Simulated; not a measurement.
System: (6,0) SiC nanotube.

The structure is that after relaxation.

The cell holds 24 atoms: 12 Si and 12 C. Cell: a = 12.721 Å, b = 12.721 Å, c = 5.641 Å, α = 90.0°, β = 90.0°, γ = 90.0°. Vacuum lies along a and b. The structure's axis is c.

```xyz
24
Lattice="12.7210 0.0000 0.0000 0.0000 12.7210 0.0000 0.0000 0.0000 5.6414" Properties=species:S:1:pos:R:3
Si    9.2707    6.3606    5.6568
C     3.3335    6.3606    1.8651
C     4.8466    8.9832    1.8651
C     4.8466    3.7381    1.8651
C     7.8747    8.9832    1.8651
C     7.8747    3.7381    1.8651
C     9.3878    6.3606    1.8651
Si    3.8403    7.8159    2.8361
Si    3.8403    4.9053    2.8361
Si    6.3606    9.2707    2.8360
Si    6.3606    3.4506    2.8360
Si    8.8809    7.8159    2.8361
Si    8.8809    4.9053    2.8361
C     3.7381    7.8747    4.6858
C     3.7381    4.8466    4.6858
C     6.3606    9.3878    4.6859
C     6.3606    3.3335    4.6859
C     8.9832    7.8747    4.6858
C     8.9832    4.8466    4.6858
Si    3.4506    6.3606    5.6568
Si    4.9053    8.8809    5.6569
Si    4.9053    3.8403    5.6569
Si    7.8159    8.8809    5.6569
Si    7.8159    3.8403    5.6569
```

Computed with an electronic-structure code: DFT PBE, plane waves, PAW; relaxation at a fixed period. Run with stretch 1.06, cutoff 420 eV, 1×1×11 k-mesh, Fermi-Dirac occupations, smearing width 0.05 eV, PAW set soft 2. Values taken over the cell's volume include its vacuum.

Q: Give the electronic bands at this level of theory.

The 96 valence electrons fill 48 bands exactly, which allows a gap. The path shows a direct gap of 0.50 eV (valence top at Γ, conduction bottom at Γ).

The electronic bands at the labelled points (eV, zero at the Fermi level; v1 is the highest filled band, c1 the lowest empty one):

| point | v4 | v3 | v2 | v1 | c1 | c2 | c3 | c4 |
| --- | --- | --- | --- | --- | --- | --- | --- | --- |
| Γ | -0.71 | -0.71 | -0.28 | -0.28 | 0.23 | 1.25 | 1.25 | 1.91 |
| halfway | -0.75 | -0.74 | -0.66 | -0.66 | 1.02 | 2.04 | 2.04 | 2.40 |
| Z | -1.51 | -1.51 | -0.60 | -0.60 | 2.16 | 2.16 | 2.27 | 2.27 |

Measured cost: 2.7 min on 4 threads of Arm Neoverse V1, shared host (relaxation of atoms and bands, PBE, SiC, 24 atoms, k-mesh 1×1×11, cutoff 420 eV).

[Logs are printed without paths, hosts, clocks, repeated set-up lines and the standing remarks that a program may print on its own settings, such as how far it seeks lower states.]

[Hosts, paths, dates, database ids (printed as entryN), source tags and the programs' standing remarks are cut or masked in the printed files.]
